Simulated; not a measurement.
# Dielectric response of Mg2Ge (111) films, part 4 of 4

Aim: the electronic and static ε of antifluorite Mg2Ge (111) from films of several thicknesses in a field.

Plane-wave DFT, PBE, built-in PAW (the session's first sound run).

So far. Step 19 (Response with the atoms held, 15 atoms, units 5): The induced dipole is that of a conductor 18.78 Å thick. Step 20 (Field on, atoms free, 15 atoms, units 5, field 0.05 V/Å): The dipole is 0.0936 e·Å, and the gap on the mesh 0.368 eV.

### Step 21. Relaxing in the field, 15 atoms, units 5, field -0.05 V/Å

The opposite sign, again from the field-free geometry; the difference of the two cancels what relaxes without a field.

input.yaml reads:

```yaml
crystal:
  lattice:
    - [4.5184123285, 2.9e-09, 0.0]
    - [-2.2592061668, 3.9130598598, 0.0]
    - [0.0, 0.0, 34.6017069905]
  atoms:
    - { symbol: Mg, position: [0.6666666667, 0.3333333333, 0.2636229367] }
    - { symbol: Ge, position: [0.3333333333, 0.6666666667, 0.2830200137] }
    - { symbol: Mg, position: [0.0, 0.0, 0.3128195275] }
    - { symbol: Mg, position: [0.3333333333, 0.6666666667, 0.3651204524] }
    - { symbol: Ge, position: [0.0, 0.0, 0.3927661494] }
    - { symbol: Mg, position: [0.6666666667, 0.3333333333, 0.4194706866] }
    - { symbol: Mg, position: [0.0, 0.0, 0.4731368311] }
    - { symbol: Ge, position: [0.6666666667, 0.3333333333, 0.5000000173] }
    - { symbol: Mg, position: [0.3333333333, 0.6666666667, 0.5268631728] }
    - { symbol: Mg, position: [0.6666666667, 0.3333333333, 0.58052931] }
    - { symbol: Ge, position: [0.3333333333, 0.6666666667, 0.6072338583] }
    - { symbol: Mg, position: [0.0, 0.0, 0.634879549] }
    - { symbol: Mg, position: [0.3333333333, 0.6666666667, 0.6871804682] }
    - { symbol: Ge, position: [0.0, 0.0, 0.7169799721] }
    - { symbol: Mg, position: [0.6666666667, 0.3333333333, 0.7363770549] }
kpoints:
  mp_grid: { grid: [12, 12, 1] }
hamiltonian:
  xc: pbe
scf:
  occupations: { method: fermi_dirac, width: 0.03 }
  convergence: { dr2_threshold: 1.0e-10 }
efield:
  axis: 3
  dipole_correction: true
  ramp_position: 0.97
  ramp_width: 0.06
  amplitude: -0.05
relax:
  f_tol: 0.0006
  max_steps: 70
output:
  write_potential: true
  write_density: true
  volumetric_format: npy
```

Run with:

```console
$ dft run input.yaml --threads 4 --pin off --max-ram 12288MiB --backend cpu --events-out ev --progress --plain --runs-dir out
```

Numbers of over 12 decimals in the logs are rounded to 6 here.

What it wrote:

```text
[...]
Crystal: 15 atoms, lattice volume = 611.786 Å³
Basis set: ecut = 420 eV, 11977 PW (Γ), exchange–correlation on 64×64×480 points (8 copies of the dense FFT grid, shifted against one another)
Bands: 102, of which v1, the nominal top of the filled ones, is band 85 counted from 1 (84 counted from 0)
Symmetry: 6 space group operations
k-points: 19 of 144 (time reversal used)
[...]
- { symbol: Ge, position: [0.666667, 0.333333, 0.500031] }
    - { symbol: Mg, position: [0.333333, 0.666667, 0.526846] }
    - { symbol: Mg, position: [0.666667, 0.333333, 0.580515] }
    - { symbol: Ge, position: [0.333333, 0.666667, 0.607260] }
    - { symbol: Mg, position: [0, 0, 0.634869] }
    - { symbol: Mg, position: [0.333333, 0.666667, 0.687157] }
    - { symbol: Ge, position: [0, 0, 0.717024] }
    - { symbol: Mg, position: [0.666667, 0.333333, 0.736323] }
[key lines of the parts left out:]
SCF converged after 8 iterations
Free energy (F): -40715.846360 eV
Fermi energy:    2.353046 eV
Dipole field:    D = -0.027686 V/Å  (p = -0.093606 e·Å, saw-weighted, corrected)
```

The job ended after 2.1 min (4 threads of Arm Neoverse V1, shared host; peak memory 1.9 GiB; 8.5 min of CPU time).

The relaxation took 3 steps and lowered the energy by 4.7e-5 eV; the largest force on the free atoms ends at 4.7e-4 eV/Å.

The dipole is -0.0936 e·Å, and the gap on the mesh 0.368 eV.

### Step 22. Response with the atoms relaxed, 15 atoms, units 5

This step: plane-wave DFT, PBE, built-in PAW; response to a field along the normal, atoms relaxed.

Local field over the applied field, running mean. From the potentials at -0.05 and 0.05 V/Å; running mean over 3.689 Å, taken twice. Table of local field over applied field by z:

z (Å), local field over applied field and a bar:
```
      4.5      0.950 ##############################
      5.0      0.938 #############################
      5.5      0.884 ############################
      6.0      0.799 #########################
      6.5      0.710 ######################
      7.0      0.616 ###################
      7.5      0.504 ###############
      8.0      0.384 ############
      8.5      0.272 ########
      9.0      0.177 #####
      9.5      0.126 ###
     10.0      0.090 ##
     10.5      0.050 #
     11.0      0.028 
     11.5      0.026 
     12.0      0.031 
     12.5      0.040 
     13.0      0.041 
     13.5      0.033 
     14.0      0.033 
     14.5      0.036 
     15.0      0.037 
     15.5      0.037 
     16.0      0.036 
     16.5      0.035 
     17.0      0.037 
     17.5      0.037 
     18.0      0.035 
     18.5      0.035 
     19.0      0.037 
     19.5      0.037 
     20.0      0.037 
     20.5      0.034 
     21.0      0.033 
     21.5      0.039 
     22.0      0.041 
     22.5      0.033 
     23.0      0.027 
     23.5      0.027 
     24.0      0.044 #
     24.5      0.082 ##
     25.0      0.119 ###
     25.5      0.162 ####
     26.0      0.250 #######
     26.5      0.360 ###########
     27.0      0.479 ###############
     27.5      0.595 ##################
     28.0      0.692 #####################
     28.5      0.781 ########################
     29.0      0.868 ###########################
     29.5      0.930 #############################
     30.0      0.955 ##############################
```

The induced dipole is that of a conductor 19.16 Å thick.

### Step 23. Electronic ε from the series

This step: plane-wave DFT, PBE, built-in PAW; permittivity from the thickness series, atoms held.

Each added layer adds t(1 − 1/ε) to the dipole term, so the slope against thickness gives ε without a choice of where the film ends.

This step gave:

| Quantity | Value |
| --- | --- |
| slope | 0.9504 |
| intercept of the fit | 3.239 Å |
| ε of the interior | 20.18 |

Table of equivalent conductor thickness by distance between the outer atoms:

```tsv
distance between the outer atoms (Å)	equivalent conductor thickness (Å)
5.19	8.16
8.93	11.7
16.36	18.8
```

By hand, from the thinnest and the thickest film: slope = (18.781 − 8.165) / (16.358 − 5.194) = 0.951, so ε = 1/(1 − 0.951) = 20.4.

### Step 24. Static ε from the series

This step: plane-wave DFT, PBE, built-in PAW; permittivity from the thickness series, atoms relaxed.

The same fit for the relaxed films. The nearer its slope lies to 1, the more ε hangs on small errors.

This step gave:

* slope: 0.9660
* intercept of the fit: 3.361 Å
* ε of the interior: 29.43

Equivalent conductor thickness against distance between the outer atoms:

```tsv
distance between the outer atoms (Å)	equivalent conductor thickness (Å)
5.19	8.37
8.92	12.0
16.36	19.2
```

By hand, from the thinnest and the thickest film: slope = (19.160 − 8.373) / (16.357 − 5.194) = 0.966, so ε = 1/(1 − 0.966) = 29.7. One nm of such a film has the capacitance of 3.9/29.7 = 0.13 nm of SiO₂ (its equivalent oxide thickness).

### Step 25. The bulk crystal

This step: plane-wave DFT, PBE, built-in PAW.

System of this step: antifluorite Mg2Ge. The structure is cubic, space group Fm-3m (No. 225). The conventional cell has a = 6.390 Å, b = 6.390 Å, c = 6.390 Å, α = 90.00°, β = 90.00°, γ = 90.00°. Nearest to Ge lie 8 Mg at 2.77 Å. Mg has 4 Ge at 2.77 Å nearest. Farther neighbours are not listed.

Band edges are better read in the bulk than in a thin slab, where confinement and surface states shift them. The bulk run gives them against its mean potential.

input.yaml reads:

```yaml
crystal:
  lattice:
    - [0.0, 3.195, 3.195]
    - [3.195, 0.0, 3.195]
    - [3.195, 3.195, 0.0]
  atoms:
    - { symbol: Ge, position: [0.0, 0.0, 0.0] }
    - { symbol: Mg, position: [0.25, 0.25, 0.25] }
    - { symbol: Mg, position: [0.75, 0.75, 0.75] }
kpoints:
  mp_grid: { grid: [8, 8, 8] }
  band_path: { path: [VBM, CBM], npoints: 1 }
hamiltonian:
  xc: pbe
scf:
  occupations: { method: fixed }
  convergence: { dr2_threshold: 1.0e-09 }
output:
  eigenvalues: true
checkpoint:
  write: bulk.run
  compress: false
  write_wavefunctions: false
```

What it wrote:

```text
[...]
Crystal: 3 atoms, lattice volume = 65.229 Å³
Basis set: ecut = 420 eV, 1243 PW (Γ)
Bands: 21, of which v1, the nominal top of the filled ones, is band 17 counted from 1 (16 counted from 0)
Symmetry: 48 space group operations
[...]
k-points: 29 of 512
[...]
SCF iter   1: F=—  HF=-8143.419563 eV  |F-HF|=—  |Δ(HF+E_count)|=         —  Δρ=4.50e-3  dr2=3.47e-2  ethr=1.77e-3  ⟨swp⟩=4.9  Hψ=2348  notcnv=0  defer=50
[...]
SCF iter   7: F=-8143.409548 eV  HF=-8143.409548 eV  |F-HF|=3.64e-12  |Δ(HF+E_count)|=   1.80e-8  Δρ=2.89e-7  dr2=2.48e-11  ethr=2.94e-12  ⟨swp⟩=4.2  Hψ=2029  notcnv=0
SCF 1 converged in 7 iterations: F = -8143.409548 eV  dr2 = 2.48e-11
[...]
SCF converged after 7 iterations
Free energy (F): -8143.409548 eV
[...]
Internal energy: -8143.409548 eV  (E = F + TS)
E sigma→0 (E₀):  -8143.409548 eV
Fermi energy:    6.874128 eV
[...]
--- Band table (eV; the first three rows and the last of 29) ---
  k-point 0: bands = [... 13 lower, -2.8572, 6.8741, 6.8741, 6.8741, 7.9033, 9.6933, 9.6933, 9.6933]
  k-point 1: bands = [... 13 lower, -2.7277, 5.5317, 6.7178, 6.7178, 8.5124, 9.9688, 9.9688, 10.1585]
  k-point 2: bands = [... 13 lower, -2.3656, 3.8818, 6.4317, 6.4317, 8.2706, 10.1268, 10.1268, 11.6401]
  k-point 28: bands = [... 13 lower, -1.1369, 3.2102, 3.2102, 4.1853, 9.6492, 10.5977, 10.6458, 10.6458]
```

Wall time 2.8 s (4 threads); peak memory 0.33 GiB.

Numbers from this step:

| Item | Value |
| --- | --- |
| gap on the k-mesh | 0.1507 eV |
| gap along the path | 0.1507 eV |
| smallest direct gap along the path | 1.029 eV |
| gap, the smaller of path and mesh | 0.1507 eV |

The gap is 0.15 eV.

### Step 26. Band edges against the vacuum

This step: plane-wave DFT, PBE, built-in PAW; band edges against the vacuum, bulk levels by PBE.

System of this step: Mg2Ge (111), 5 units. The cell holds 15 atoms: 10 Mg and 5 Ge. Cell: a = 4.518 Å, b = 4.518 Å, c = 34.602 Å, α = 90.0°, β = 90.0°, γ = 120.0°. It derives from Mg2Ge (antifluorite Mg2Ge). Vacuum lies along c.

The averaged potential in the middle of the thickest slab ties the bulk's levels to the vacuum level.

align.yaml reads:

```yaml
surface:
  bulk: { run: bulk.run }
  slab: { run: rel5.run, axis: 3 }
  face: plus
  period: 3.68927
```

Run with:

```console
$ dft align-bands align.yaml -- --threads 4 --pin off
```

What it wrote:

```text
plus face
ionisation energy 3.106 eV
electron affinity 2.953 eV
  bulk: levels by pbe on the potential of pbe; from 15.46 to 19.15 Å its average varies by 0.0455 eV and climbs by -0.0000; the bulk's density to 0.65 % (its layers are strained against the bulk's: take a thicker slab or side, or run the bulk at their strain); the bulk's run parts from the cell's at basis.xc_grid, basis.xc_grid of the levels' run
  vacuum: slopes by 0.0000 eV/Å; line-up 7.3658 eV
  of the slab's run: the potential's macroscopic average varies by 0.0455 eV from 15.456 to 19.145 Å, more than 0.03 eV: the crystal is too thin there to have an interior, or the window reaches out of it, or the period is not the layers'
```

Elapsed: 7 s, on 4 threads.

This step gave:

```
ionisation energy : 3.106 eV
electron affinity : 2.953 eV
```

Check by hand: ionisation energy less affinity, 3.11 − (2.95) = 0.15 eV, is the bulk gap at this level.

The program warns that the averaged potential varies by 0.05 eV in the slab's middle, which these edges carry as an error.

### Step 27. A changed input

This step: plane-wave DFT, PBE, built-in PAW.

System of this step: Mg2Ge (111), 2 units. The cell holds 6 atoms: 4 Mg and 2 Ge. Its edges and angles: a = 4.518 Å, b = 4.518 Å, c = 23.534 Å, α = 90.0°, β = 90.0°, γ = 120.0°. It derives from Mg2Ge (antifluorite Mg2Ge). Vacuum lies along c.

An input spoilt on purpose, to show how the run answers: it repeats the earlier run at 0.05 V/Å, 2 units with efield.axis from 3 to 2, and scf.max_iter set to 75.

input.yaml reads:

```yaml
crystal:
  lattice:
    - [4.5184123285, 2.9e-09, 0.0]
    - [-2.2592061668, 3.9130598598, 0.0]
    - [0.0, 0.0, 23.5339023302]
  atoms:
    - { symbol: Mg, position: [0.6666666667, 0.3333333333, 0.3896537453] }
    - { symbol: Ge, position: [0.3333333333, 0.6666666667, 0.417420418] }
    - { symbol: Mg, position: [0.0, 0.0, 0.4626733998] }
    - { symbol: Mg, position: [0.3333333333, 0.6666666667, 0.5373266193] }
    - { symbol: Ge, position: [0.0, 0.0, 0.5825795684] }
    - { symbol: Mg, position: [0.6666666667, 0.3333333333, 0.6103462492] }
kpoints:
  mp_grid: { grid: [12, 12, 1] }
hamiltonian:
  xc: pbe
scf:
  occupations: { method: fermi_dirac, width: 0.03 }
  convergence: { dr2_threshold: 1.0e-10 }
  max_iter: 75
efield:
  axis: 2
  dipole_correction: true
  ramp_position: 0.97
  ramp_width: 0.06
  amplitude: 0.05
output:
  write_potential: true
  write_density: true
  volumetric_format: npy
```

Run with:

```console
$ dft run input.yaml --threads 4 --pin off --max-ram 12288MiB --backend cpu --events-out ev --progress --plain --runs-dir out
```

What it wrote:

```text
Engine: dft, aarch64-unknown-linux-gnu
Pseudopotentials: kind: paw
Pseudopotential: Mg, paw, valence charge 10, recommended cutoff 420 eV (normal), Mg.paw
Pseudopotential: Ge, paw, valence charge 14, recommended cutoff 420 eV (normal), Ge.paw
Functional definition: PBE
  parameter kappa = 0.804
  parameter beta = 0.066725
  exchange = pbe_x(kappa = kappa, mu = beta*pi^2/3)
  correlation = pbe_c(beta = beta)
Crystal: 6 atoms, lattice volume = 416.099 Å³
Basis set: ecut = 420 eV, 8113 PW (Γ)
Bands: 41, of which v1, the nominal top of the filled ones, is band 34 counted from 1 (33 counted from 0)
Symmetry: 2 space group operations
k-points: 43 of 144 (time reversal used)
Non-local potential: Mg, projectors of the file, l = 0: 3, l = 1: 2, l = 2: 1
Non-local potential: Ge, projectors of the file, l = 0: 2, l = 1: 2, l = 2: 3, l = 3: 1
PAW form: soft (Blöchl's): semilocal exchange-correlation on the pseudo side does not see the compensation charge
PAW one-centre angular grid: Mg, 110 points (default); XC on 64 Gauss nodes
PAW one-centre angular grid: Ge, 590 points (default); XC on 64 Gauss nodes
Initial density: superposition of atomic densities (neutral atoms: chi_scale 0, normalization atom, screened)
Initial wavefunctions: pseudopotential atomic-orbital guess
Functional: x = pbe(κ = 0.804, μ = 0.219515), c = pbe(β = 0.066725)
Error: efield: ion 2 (Mg) at fractional coordinate 0.0000 along the field axis lies inside the sawtooth ramp with 2 of the planes that the density is read on at each end, [0.9075, 0.0925] — the ramp must sit in vacuum (an ion there feels the fictitious reversed slope); set or move the ramp (efield.ramp_position / ramp_width) or move the geometry
```

Run time: 0.25 s. Hardware: 4 threads; peak memory 0.51 GiB.

The input was rejected at the start.

The program's message: “Error: efield: ion 2 (Mg) at fractional coordinate 0.0000 along the field axis lies inside the sawtooth ramp with 2 of the planes that the density is read on at each end, [0.9075, 0.0925] — the ramp m …”

The fault put into the input: the field along an axis without vacuum.

### Step 28. The same run with other settings: scf.eigensolver.kind = "davidson"

Another changed input: it repeats the earlier run at 0.05 V/Å, 2 units with scf.eigensolver.kind to davidson.

input.yaml, as its differences from that of step 27:

```diff
@@ -19,5 +19,5 @@
   convergence: { dr2_threshold: 1.0e-10 }
-  max_iter: 75
+  eigensolver: { kind: davidson }
 efield:
-  axis: 2
+  axis: 3
   dipole_correction: true
```

What it wrote:

```text
[...]
Crystal: 6 atoms, lattice volume = 416.099 Å³
Basis set: ecut = 420 eV, 8113 PW (Γ)
Bands: 41, of which v1, the nominal top of the filled ones, is band 34 counted from 1 (33 counted from 0)
Symmetry: 6 space group operations
k-points: 19 of 144 (time reversal used)
[...]
SCF iter  15: F=-16285.584326 eV  HF=-16285.584326 eV  |F-HF|=1.82e-12  |Δ(HF+E_count)|=  3.46e-11  Δρ=4.74e-8  dr2=1.85e-11  ethr=1.31e-12 (applied; sched 1.00e-12)  p=0.040 e·Å  D=1.73e-2 V/Å  ΔV_dip=-0.41 eV  dr2_dipole=1.44e-12  V_vac-E_F(+/−)=3.32/2.65 eV  ⟨swp⟩=2.4  Hψ=1434  notcnv=0
SCF 1 converged in 15 iterations: F = -16285.584326 eV  dr2 = 1.85e-11
[...]
SCF converged after 15 iterations
Free energy (F): -16285.584326 eV
[...]
Internal energy: -16285.584325 eV  (E = F + TS)
E sigma→0 (E₀):  -16285.584325 eV
Entropy (-TS):   -0.000000 eV (-0.000 meV/atom)
Fermi energy:    0.184887 eV
Dipole field:    D = 0.017347 V/Å  (p = 0.039890 e·Å, saw-weighted, corrected)
Work function:   not extracted (applied field tilts the vacuum); planar V_es + V_field profile in the machine report
[...]
--- Band table (eV; the first three rows and the last of 19) ---
  k-point 0: bands = [... 30 lower, -0.4822, -0.4822, -0.1612, -0.1612, 0.5661, 1.3582, 2.1305, 2.2806, ... 3 higher]
  k-point 1: bands = [... 30 lower, -0.9534, -0.7553, -0.6323, -0.2288, 0.9646, 1.7754, 2.1642, 2.3817, ... 3 higher]
  k-point 2: bands = [... 30 lower, -1.7313, -1.1192, -0.9389, -0.4325, 1.2207, 1.7507, 1.9234, 2.5713, ... 3 higher]
  k-point 18: bands = [... 30 lower, -3.6527, -3.3151, -1.2261, -1.2192, 0.7091, 2.1819, 2.5800, 2.5877, ... 3 higher]
```

Run time: 16 s. Hardware: 4 threads; peak memory 0.77 GiB; 61 s of CPU time.

This step gave:

| Quantity | Value |
| --- | --- |
| dipole along the normal | 0.03989 e·Å |

```tsv
quantity	this run	earlier run	difference
dipole along the normal (e·Å)	0.03989	0.03989	-2.7e-6
```

The dipole moves by under 0.5 % or 5e-5 e·Å. The run took 15 SCF cycles against 13.

### Step 29. What came out

```
electronic ε from the thickness series : 20.2
static ε from the thickness series     : 29.4
local electronic ε, middle of 5 units  : 17.9
ionisation energy, levels by PBE       : 3.11 eV
electron affinity, levels by PBE       : 2.95 eV
```

The films give an electronic ε of 20.2 and a static ε of 29.4. The slope of the series and the field inside the thickest film give 20.2 and 17.9, 11 % apart; the inner value rests on one film and on the averaging window. Ions raise ε from 20.2 to 29.4. A static value this large rests on a slope near 1, so small errors in the relaxed forces change it much, and it depends strongly on the in-plane lattice constant. The alignment warns that the averaged potential still varies by 0.05 eV in the slab's middle, which the band edges carry as an error. The in-plane lattice constants are held at typed bulk values. Semilocal functionals tend to overestimate the electronic ε a little.

[Logs are printed without paths, hosts, clocks, repeated set-up lines and the standing remarks that a program may print on its own settings, such as how far it seeks lower states.]

[Hosts, paths, dates, database ids (printed as entryN), source tags and the programs' standing remarks are cut or masked in the printed files.]

[Maps of the electrostatic potential energy from the program leave out the sawtooth potential of an applied field or a dipole correction, so their vacuum need not be flat; planar profiles and work functions include it.]
